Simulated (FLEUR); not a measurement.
# 1 ML Co on Mo(001), 2 substrate layers: a ladder in all numerical settings together, part 3 of 3

Wanted: the cheapest choice of all numerical settings together that holds the magnetic results of 1 ML Co on Mo(001), 2 substrate layers.

FLEUR MaX-R8.1; PBEsol; all-electron FLAPW film, Dirac cores, scalar-relativistic bands.

So far, largest spin moment in the muffin-tin sphere (μB): step 2 (rung 1 (Kmax 2.34 1/bohr, mesh 4×4×1), start ferro +) 1.03; step 3 (rung 1 (Kmax 2.34 1/bohr, mesh 2×4×1), start antiferro q=(1/2,1/2,0) +-) 1.31; step 4 (rung 2 (Kmax 2.88 1/bohr, mesh 6×6×1), start ferro +) 1.41; step 5 (rung 2 (Kmax 2.88 1/bohr, mesh 3×6×1), start antiferro q=(1/2,1/2,0) +-) 1.65; step 6 (rung 3 (Kmax 3.6 1/bohr, mesh 8×8×1), start ferro +) 1.42.

**7. Rung 3 (Kmax 3.6 1/bohr, mesh 4×8×1), start antiferro q=(1/2,1/2,0) +-**

The k list default-1 (kpts.xml, not shown) is a Γ-centred 4×8×1 mesh.

Contents of inp.xml:

```
<?xml version="1.0" encoding="UTF-8" standalone="no"?>
<fleurInput fleurInputVersion="0.39">
   <comment>
      CoMo2
   </comment>
   <calculationSetup>
      <cutoffs Kmax="3.6" Gmax="10.8" GmaxXC="10.8" numbands="0"/>
      <scfLoop itmax="120" minDistance="0.00002" maxIterBroyd="15" imix="Anderson" alpha="0.03" precondParam="0.0" spinf="2.0" sdNocoIR="T"/>
      <coreElectrons ctail="T" frcor="F" kcrel="0" coretail_lmax="0"/>
      <xcFunctional name="PBEs" relativisticCorrections="F"/>
      <magnetism jspins="2"/>
      <soc l_soc="F" theta="0.0" phi="0.0" spav="F"/>
      <expertModes spex="0" secvar="F"/>
      <geometryOptimization l_f="F" forcealpha="1.0" forcemix="BFGS" epsdisp="0.00001" epsforce="0.00001"/>
      <ldaU l_linMix="F" mixParam="0.05" spinf="1.0"/>
   </calculationSetup>
   <cell>
      <bzIntegration valenceElectrons="90.0" mode="hist" fermiSmearingEnergy="0.00293995">
         <kPointListSelection listName="default-1"/>
         <xi:include xmlns:xi="http://www.w3.org/2001/XInclude" href="kpts.xml"> </xi:include>
      </bzIntegration>
      <xi:include xmlns:xi="http://www.w3.org/2001/XInclude" href="sym.xml"> </xi:include>
      <filmLattice scale="1.0" dVac="11.06" dTilda="13.56">
         <bravaisMatrixFilm>
            <row-1>   11.8932937213500356     0.0000000000000000</row-1>
            <row-2>    5.9466468606750178     5.9466468606750178</row-2>
         </bravaisMatrixFilm>
         <vacuumEnergyParameters vacuum="1" spinUp="-.25" spinDown="-.25"/>
         <vacuumEnergyParameters vacuum="2" spinUp="-.25" spinDown="-.25"/>
      </filmLattice>
   </cell>
   <atomSpecies>
      <species name="Molybdenum (Mo)" element="Mo" atomicNumber="42">
         <mtSphere radius="2.35" gridPoints="777" logIncrement="0.016"/>
         <atomicCutoffs lmax="8" lnonsphr="6"/>
         <electronConfig flipSpins="F">
            <coreConfig>(1s1/2) (2s1/2) (2p1/2) (2p3/2) (3s1/2) (3p1/2) (3p3/2) (3d3/2) (3d5/2)</coreConfig>
            <valenceConfig>(4s1/2) (4p1/2) (4p3/2) (5s1/2) (4d3/2) (4d5/2)</valenceConfig>
            <stateOccupation state="(5s1/2)" spinUp="0.500000" spinDown="0.500000"/>
            <stateOccupation state="(4d3/2)" spinUp="1.000000" spinDown="1.000000"/>
            <stateOccupation state="(4d5/2)" spinUp="1.500000" spinDown="1.500000"/>
         </electronConfig>
         <energyParameters s="5" p="5" d="4" f="4"/>
         <lo type="SCLO" l="0" n="4" eDeriv="0"/>
         <lo type="SCLO" l="1" n="4" eDeriv="0"/>
      </species>
      <species name="Cobalt (Co2.000" element="Co" atomicNumber="27">
         <mtSphere radius="2.35" gridPoints="777" logIncrement="0.016"/>
         <atomicCutoffs lmax="8" lnonsphr="6"/>
         <electronConfig flipSpins="F">
            <coreConfig>(1s1/2) (2s1/2) (2p1/2) (2p3/2)</coreConfig>
            <valenceConfig>(3s1/2) (3p1/2) (3p3/2) (4s1/2) (3d3/2) (3d5/2)</valenceConfig>
            <stateOccupation state="(3d3/2)" spinUp="1.5" spinDown="1.3"/>
            <stateOccupation state="(3d5/2)" spinUp="3.0" spinDown="1.2"/>
         </electronConfig>
         <energyParameters s="4" p="4" d="3" f="4"/>
         <lo type="SCLO" l="0" n="3" eDeriv="0"/>
         <lo type="SCLO" l="1" n="3" eDeriv="0"/>
      </species>
      <species name="Cobalt (Co-2.000" element="Co" atomicNumber="27">
         <mtSphere radius="2.35" gridPoints="777" logIncrement="0.016"/>
         <atomicCutoffs lmax="8" lnonsphr="6"/>
         <electronConfig flipSpins="F">
            <coreConfig>(1s1/2) (2s1/2) (2p1/2) (2p3/2)</coreConfig>
            <valenceConfig>(3s1/2) (3p1/2) (3p3/2) (4s1/2) (3d3/2) (3d5/2)</valenceConfig>
            <stateOccupation state="(3d3/2)" spinUp="1.3" spinDown="1.5"/>
            <stateOccupation state="(3d5/2)" spinUp="1.2" spinDown="3.0"/>
         </electronConfig>
         <energyParameters s="4" p="4" d="3" f="4"/>
         <lo type="SCLO" l="0" n="3" eDeriv="0"/>
         <lo type="SCLO" l="1" n="3" eDeriv="0"/>
      </species>
   </atomSpecies>
   <atomGroups>
      <atomGroup species="Molybdenum (Mo)">
         <filmPos label="                   1">.0000000000 .0000000000 -2.7803032971</filmPos>
         <force calculate="T" relaxXYZ="TTT"/>
      </atomGroup>
      <atomGroup species="Molybdenum (Mo)">
         <filmPos label="                   2">1.000/2.000 .0000000000 -2.7803032971</filmPos>
         <force calculate="T" relaxXYZ="TTT"/>
      </atomGroup>
      <atomGroup species="Molybdenum (Mo)">
         <filmPos label="                   3">.0000000000 1.000/2.000 .1930290374</filmPos>
         <filmPos label="                   4">1.000/2.000 1.000/2.000 .1930290374</filmPos>
         <force calculate="T" relaxXYZ="TTT"/>
      </atomGroup>
      <atomGroup species="Cobalt (Co2.000">
         <filmPos label="                   5">.0000000000 .0000000000 2.7803032971</filmPos>
         <force calculate="T" relaxXYZ="TTT"/>
      </atomGroup>
      <atomGroup species="Cobalt (Co-2.000">
         <filmPos label="                   6">1.000/2.000 .0000000000 2.7803032971</filmPos>
         <force calculate="T" relaxXYZ="TTT"/>
      </atomGroup>
   </atomGroups>
   <output dos="F" band="F" slice="F">
      <bandDOS minEnergy="-.5*Htr" maxEnergy="0.5*Htr" sigma="0.015" storeEVData="T"/>
      <plotting iplot="0" polar="F">
         <plot TwoD="T" vec1="  1.0  0.0  0.0" vec2="  0.0  1.0  0.0" vec3="  0.0  0.0  1.0" zero="  0.0  0.0 -0.5" file="plot"/>
      </plotting>
      <moessbauerParams electricFieldGradient="F" isomerShift="F" coreHyperfine="F" valenceHyperfine="F"/>
   </output>
</fleurInput>
```

Contents of crystal.txt:

```
CoMo2
&input film=T cartesian=F /
6.29366000000  0.00000000000  0.00000000000
3.14683000000  3.14683000000  0.00000000000
0.00000000000  0.00000000000  1.00000000000
1.8897261246
1.0 1.0 1.0

6
42 0.00000000000  0.00000000000  -2.78030329709
42 0.50000000000  0.00000000000  -2.78030329709
42 0.00000000000  0.50000000000  0.19302903739
42 0.50000000000  0.50000000000  0.19302903739
27 0.00000000000  0.00000000000  2.78030329709 : 2.000
27 0.50000000000  0.00000000000  2.78030329709 : -2.000

&kpt div1=4 div2=8 div3=1 gamma=T /
```

Started as:

```sh
$ OMP_NUM_THREADS=1 inpgen -f crystal.txt > inpgen.log  # inp.xml is then edited as shown
$ OMP_NUM_THREADS=1 mpirun -n 4 fleur_MPI > fleur.log
```

The log of the run:

```text
[banner, memory and clock lines left out]
Welcome to FLEUR        (www.flapw.de)
      MaX-Release 8.1          (www.max-centre.eu)

 ========== k-point set info ==========
 Selected k-point list: default-1
 k-point list type: mesh
 0 x 0 x 0
 Number of k points: 16

 [... set-up left out ...]
 Iteration:     1   Distance:      31.21888730 me/bohr^3
 Iteration:     2   Distance:      15.68043522 me/bohr^3
 Iteration:     3   Distance:      16.52221727 me/bohr^3
 Iteration:     4   Distance:      12.73563462 me/bohr^3
 Iteration:     5   Distance:      12.15039247 me/bohr^3
[...]
<sumOfEigenvalues value="   -11343.7336235427">
               <coreElectrons value="-11237.7155671012"/>
               <valenceElectrons value="-106.0180564414"/>
            </sumOfEigenvalues>
         [... left out ...]
            <freeEnergy value="-18973.9223937225"/>
            <extrapolationTo0K value="-18973.9184772576"/>
         </totalEnergy>
         <densityConvergence units="me/bohr^3">
            <chargeDensity spin="1" distance="0.0000096256"/>
            <chargeDensity spin="2" distance="0.0000097048"/>
            <overallChargeDensity distance="0.0000097922"/>
            <spinDensity distance="0.0000166668"/>
         </densityConvergence>
      </iteration>
```

The job ended after 3.2 min (4 MPI ranks of AMD EPYC 9R45, shared host; peak memory 0.72 GiB; 13 min of CPU time).

Read from the output:

| Item | Value |
| --- | --- |
| free energy | -516306.7309 eV |
| program's band gap on this mesh (in a metal only a level spacing) | 3.31e-8 eV |
| magnetization | 0 μB |
| final state | antiferromagnetic |
| largest moment | 1.730 μB |

This start lies -101.4 meV a seeded atom from the first, a change of -19.1 meV since rung 2; its largest moment is 1.73 μB.

**8. Rung 4 (Kmax 4.14 1/bohr, mesh 12×12×1), start ferro +**

The k list default-1 (kpts.xml, not shown) is a Γ-centred 12×12×1 mesh.

inp.xml: that of step 7 with these lines changed.

```diff
@@ -6,3 +6,3 @@
    <calculationSetup>
-      <cutoffs Kmax="3.6" Gmax="10.8" GmaxXC="10.8" numbands="0"/>
+      <cutoffs Kmax="4.14" Gmax="12.4" GmaxXC="12.4" numbands="0"/>
       <scfLoop itmax="120" minDistance="0.00002" maxIterBroyd="15" imix="Anderson" alpha="0.03" precondParam="0.0" spinf="2.0" sdNocoIR="T"/>
@@ -17,3 +17,3 @@
    <cell>
-      <bzIntegration valenceElectrons="90.0" mode="hist" fermiSmearingEnergy="0.00293995">
+      <bzIntegration valenceElectrons="45.0" mode="hist" fermiSmearingEnergy="0.00293995">
          <kPointListSelection listName="default-1"/>
@@ -24,4 +24,4 @@
          <bravaisMatrixFilm>
-            <row-1>   11.8932937213500356     0.0000000000000000</row-1>
-            <row-2>    5.9466468606750178     5.9466468606750178</row-2>
+            <row-1>    5.9466468606750178     0.0000000000000000</row-1>
+            <row-2>    0.0000000000000000     5.9466468606750178</row-2>
          </bravaisMatrixFilm>
@@ -34,3 +34,3 @@
          <mtSphere radius="2.35" gridPoints="777" logIncrement="0.016"/>
-         <atomicCutoffs lmax="8" lnonsphr="6"/>
+         <atomicCutoffs lmax="10" lnonsphr="8"/>
          <electronConfig flipSpins="F">
@@ -48,3 +48,3 @@
          <mtSphere radius="2.35" gridPoints="777" logIncrement="0.016"/>
-         <atomicCutoffs lmax="8" lnonsphr="6"/>
+         <atomicCutoffs lmax="10" lnonsphr="8"/>
          <electronConfig flipSpins="F">
@@ -54,15 +54,2 @@
             <stateOccupation state="(3d5/2)" spinUp="3.0" spinDown="1.2"/>
-         </electronConfig>
-         <energyParameters s="4" p="4" d="3" f="4"/>
-         <lo type="SCLO" l="0" n="3" eDeriv="0"/>
-         <lo type="SCLO" l="1" n="3" eDeriv="0"/>
-      </species>
-      <species name="Cobalt (Co-2.000" element="Co" atomicNumber="27">
-         <mtSphere radius="2.35" gridPoints="777" logIncrement="0.016"/>
-         <atomicCutoffs lmax="8" lnonsphr="6"/>
-         <electronConfig flipSpins="F">
-            <coreConfig>(1s1/2) (2s1/2) (2p1/2) (2p3/2)</coreConfig>
-            <valenceConfig>(3s1/2) (3p1/2) (3p3/2) (4s1/2) (3d3/2) (3d5/2)</valenceConfig>
-            <stateOccupation state="(3d3/2)" spinUp="1.3" spinDown="1.5"/>
-            <stateOccupation state="(3d5/2)" spinUp="1.2" spinDown="3.0"/>
          </electronConfig>
@@ -79,8 +66,3 @@
       <atomGroup species="Molybdenum (Mo)">
-         <filmPos label="                   2">1.000/2.000 .0000000000 -2.7803032971</filmPos>
-         <force calculate="T" relaxXYZ="TTT"/>
-      </atomGroup>
-      <atomGroup species="Molybdenum (Mo)">
-         <filmPos label="                   3">.0000000000 1.000/2.000 .1930290374</filmPos>
-         <filmPos label="                   4">1.000/2.000 1.000/2.000 .1930290374</filmPos>
+         <filmPos label="                   2">1.000/2.000 1.000/2.000 .1930290374</filmPos>
          <force calculate="T" relaxXYZ="TTT"/>
@@ -88,7 +70,3 @@
       <atomGroup species="Cobalt (Co2.000">
-         <filmPos label="                   5">.0000000000 .0000000000 2.7803032971</filmPos>
-         <force calculate="T" relaxXYZ="TTT"/>
-      </atomGroup>
-      <atomGroup species="Cobalt (Co-2.000">
-         <filmPos label="                   6">1.000/2.000 .0000000000 2.7803032971</filmPos>
+         <filmPos label="                   3">.0000000000 .0000000000 2.7803032971</filmPos>
          <force calculate="T" relaxXYZ="TTT"/>
```

Contents of crystal.txt:

```
CoMo2
&input film=T cartesian=F /
3.14683000000  0.00000000000  0.00000000000
0.00000000000  3.14683000000  0.00000000000
0.00000000000  0.00000000000  1.00000000000
1.8897261246
1.0 1.0 1.0

3
42 0.00000000000  0.00000000000  -2.78030329709
42 0.50000000000  0.50000000000  0.19302903739
27 0.00000000000  0.00000000000  2.78030329709 : 2.000

&kpt div1=12 div2=12 div3=1 gamma=T /
```

The log of the run:

```text
[banner, memory and clock lines left out]
Welcome to FLEUR        (www.flapw.de)
      MaX-Release 8.1          (www.max-centre.eu)

 ========== k-point set info ==========
 Selected k-point list: default-1
 k-point list type: mesh
 12 x 12 x 1
 Number of k points: 28

 [... set-up left out ...]
 Iteration:     1   Distance:      31.87225369 me/bohr^3
 Iteration:     2   Distance:      15.89701090 me/bohr^3
 Iteration:     3   Distance:      17.77322385 me/bohr^3
 Iteration:     4   Distance:      11.38530942 me/bohr^3
 Iteration:     5   Distance:      12.34732679 me/bohr^3
[...]
<sumOfEigenvalues value="    -5671.5989227407">
               <coreElectrons value="-5618.7182651252"/>
               <valenceElectrons value="-52.8806576155"/>
            </sumOfEigenvalues>
         [... left out ...]
            <freeEnergy value="-9486.9626396573"/>
            <extrapolationTo0K value="-9486.9603618204"/>
         </totalEnergy>
         <densityConvergence units="me/bohr^3">
            <chargeDensity spin="1" distance="0.0000051780"/>
            <chargeDensity spin="2" distance="0.0000039935"/>
            <overallChargeDensity distance="0.0000081656"/>
            <spinDensity distance="0.0000043409"/>
         </densityConvergence>
      </iteration>
```

It took 2.4 min on 4 MPI ranks; peak memory 0.45 GiB.

This step gave:

```yaml
free_energy: -258153.4047 eV
program_s_band_gap_on_this_mesh_in_a_metal_only_a_level_spacing: 0.004046 eV
magnetization: 1.477 μB
final_state: ferromagnetic
largest_moment: 1.417 μB
```

The largest moment is that of rung 3, at 2.6 times its CPU time.

**9. Rung 4 (Kmax 4.14 1/bohr, mesh 6×12×1), start antiferro q=(1/2,1/2,0) +-**

The k list default-1 (kpts.xml, not shown) is a Γ-centred 6×12×1 mesh.

inp.xml: that of step 8 with these lines changed.

```diff
@@ -17,3 +17,3 @@
    <cell>
-      <bzIntegration valenceElectrons="45.0" mode="hist" fermiSmearingEnergy="0.00293995">
+      <bzIntegration valenceElectrons="90.0" mode="hist" fermiSmearingEnergy="0.00293995">
          <kPointListSelection listName="default-1"/>
@@ -24,4 +24,4 @@
          <bravaisMatrixFilm>
-            <row-1>    5.9466468606750178     0.0000000000000000</row-1>
-            <row-2>    0.0000000000000000     5.9466468606750178</row-2>
+            <row-1>   11.8932937213500356     0.0000000000000000</row-1>
+            <row-2>    5.9466468606750178     5.9466468606750178</row-2>
          </bravaisMatrixFilm>
@@ -59,2 +59,15 @@
       </species>
+      <species name="Cobalt (Co-2.000" element="Co" atomicNumber="27">
+         <mtSphere radius="2.35" gridPoints="777" logIncrement="0.016"/>
+         <atomicCutoffs lmax="10" lnonsphr="8"/>
+         <electronConfig flipSpins="F">
+            <coreConfig>(1s1/2) (2s1/2) (2p1/2) (2p3/2)</coreConfig>
+            <valenceConfig>(3s1/2) (3p1/2) (3p3/2) (4s1/2) (3d3/2) (3d5/2)</valenceConfig>
+            <stateOccupation state="(3d3/2)" spinUp="1.3" spinDown="1.5"/>
+            <stateOccupation state="(3d5/2)" spinUp="1.2" spinDown="3.0"/>
+         </electronConfig>
+         <energyParameters s="4" p="4" d="3" f="4"/>
+         <lo type="SCLO" l="0" n="3" eDeriv="0"/>
+         <lo type="SCLO" l="1" n="3" eDeriv="0"/>
+      </species>
    </atomSpecies>
@@ -66,3 +79,8 @@
       <atomGroup species="Molybdenum (Mo)">
-         <filmPos label="                   2">1.000/2.000 1.000/2.000 .1930290374</filmPos>
+         <filmPos label="                   2">1.000/2.000 .0000000000 -2.7803032971</filmPos>
+         <force calculate="T" relaxXYZ="TTT"/>
+      </atomGroup>
+      <atomGroup species="Molybdenum (Mo)">
+         <filmPos label="                   3">.0000000000 1.000/2.000 .1930290374</filmPos>
+         <filmPos label="                   4">1.000/2.000 1.000/2.000 .1930290374</filmPos>
          <force calculate="T" relaxXYZ="TTT"/>
@@ -70,3 +88,7 @@
       <atomGroup species="Cobalt (Co2.000">
-         <filmPos label="                   3">.0000000000 .0000000000 2.7803032971</filmPos>
+         <filmPos label="                   5">.0000000000 .0000000000 2.7803032971</filmPos>
+         <force calculate="T" relaxXYZ="TTT"/>
+      </atomGroup>
+      <atomGroup species="Cobalt (Co-2.000">
+         <filmPos label="                   6">1.000/2.000 .0000000000 2.7803032971</filmPos>
          <force calculate="T" relaxXYZ="TTT"/>
```

Contents of crystal.txt:

```
CoMo2
&input film=T cartesian=F /
6.29366000000  0.00000000000  0.00000000000
3.14683000000  3.14683000000  0.00000000000
0.00000000000  0.00000000000  1.00000000000
1.8897261246
1.0 1.0 1.0

6
42 0.00000000000  0.00000000000  -2.78030329709
42 0.50000000000  0.00000000000  -2.78030329709
42 0.00000000000  0.50000000000  0.19302903739
42 0.50000000000  0.50000000000  0.19302903739
27 0.00000000000  0.00000000000  2.78030329709 : 2.000
27 0.50000000000  0.00000000000  2.78030329709 : -2.000

&kpt div1=6 div2=12 div3=1 gamma=T /
```

The log of the run:

```text
[banner, memory and clock lines left out]
Welcome to FLEUR        (www.flapw.de)
      MaX-Release 8.1          (www.max-centre.eu)

 ========== k-point set info ==========
 Selected k-point list: default-1
 k-point list type: mesh
 0 x 0 x 0
 Number of k points: 28

 [... set-up left out ...]
 Iteration:     1   Distance:      31.37976853 me/bohr^3
 Iteration:     2   Distance:      15.54190160 me/bohr^3
 Iteration:     3   Distance:      16.70281016 me/bohr^3
 Iteration:     4   Distance:      12.51124901 me/bohr^3
 Iteration:     5   Distance:      11.57666390 me/bohr^3
[...]
<sumOfEigenvalues value="   -11343.4480400709">
               <coreElectrons value="-11237.4872466023"/>
               <valenceElectrons value="-105.9607934686"/>
            </sumOfEigenvalues>
         [... left out ...]
            <freeEnergy value="-18973.9329116215"/>
            <extrapolationTo0K value="-18973.9289514389"/>
         </totalEnergy>
         <densityConvergence units="me/bohr^3">
            <chargeDensity spin="1" distance="0.0000118372"/>
            <chargeDensity spin="2" distance="0.0000122671"/>
            <overallChargeDensity distance="0.0000165174"/>
            <spinDensity distance="0.0000175607"/>
         </densityConvergence>
      </iteration>
```

Wall time 11 min (4 MPI ranks); peak memory 1.1 GiB.

Numbers from this step:

```yaml
free_energy: -516307.0171 eV
program_s_band_gap_on_this_mesh_in_a_metal_only_a_level_spacing: 1.42e-8 eV
magnetization: 0 μB
final_state: antiferromagnetic
largest_moment: 1.742 μB
```

This start lies -103.8 meV a seeded atom from the first, a change of -2.5 meV since rung 3; its largest moment is 1.74 μB.

**10. Side by side**

Ladder, by row:

```csv
rung,Kmax (1/bohr),mesh,"lmax, lnonsphr",state from the first start,state from the second start,second less first (meV a seeded atom),"moment, first (μB)","moment, second (μB)","CPU time (s), all starts"
1,2.34,4x4x1,"6, 4",ferromagnetic,antiferromagnetic,-117.6,1.031,1.307,130.8
2,2.88,6x6x1,"6, 6",ferromagnetic,antiferromagnetic,-82.22,1.407,1.655,369.7
3,3.6,8x8x1,"8, 6",ferromagnetic,antiferromagnetic,-101.4,1.417,1.73,989.2
4,4.14,12x12x1,"10, 8",ferromagnetic,antiferromagnetic,-103.8,1.417,1.742,3272
```

**11. Results**

```
range of the moment in the table, second start                                    : 1.31 to 1.74 μB
range of CPU time                                                                 : 2.2 min to 55 min
range of the energy difference                                                    : -118 to -82.2 meV a seeded atom
first rung from which all stay within 5.2 meV of the last, moments within 0.06 μB : 3
```

What this shows: From rung 3 on the result stays within 2.5 meV of the last rung, inside the margin of 5.2 meV (5 % of the last value, 2 meV at least; moments within 0.06 μB), at 30 % of the last rung's cost. The second start ends lower on every rung, so the sign of the difference is steady; whether functional and cell give the true order is another matter. Differences are of free energies, so a wide smearing enters them. A substrate of 2 unrelaxed layers is a model; thickness and relaxation can move these numbers.

[Logs and program files are shortened in this print: banners, set-up blocks, solver, clock and traceback lines can be left out without a mark of their own.]

[Logs are printed without paths, hosts, clocks, repeated set-up lines and the standing remarks that a program may print on its own settings, such as how far it seeks lower states.]

[Hosts, paths, dates, database ids (printed as entryN), source tags and the programs' standing remarks are cut or masked in the printed files.]

[Where a cell is said to come from a database of computed structures, the database is the Materials Project.]
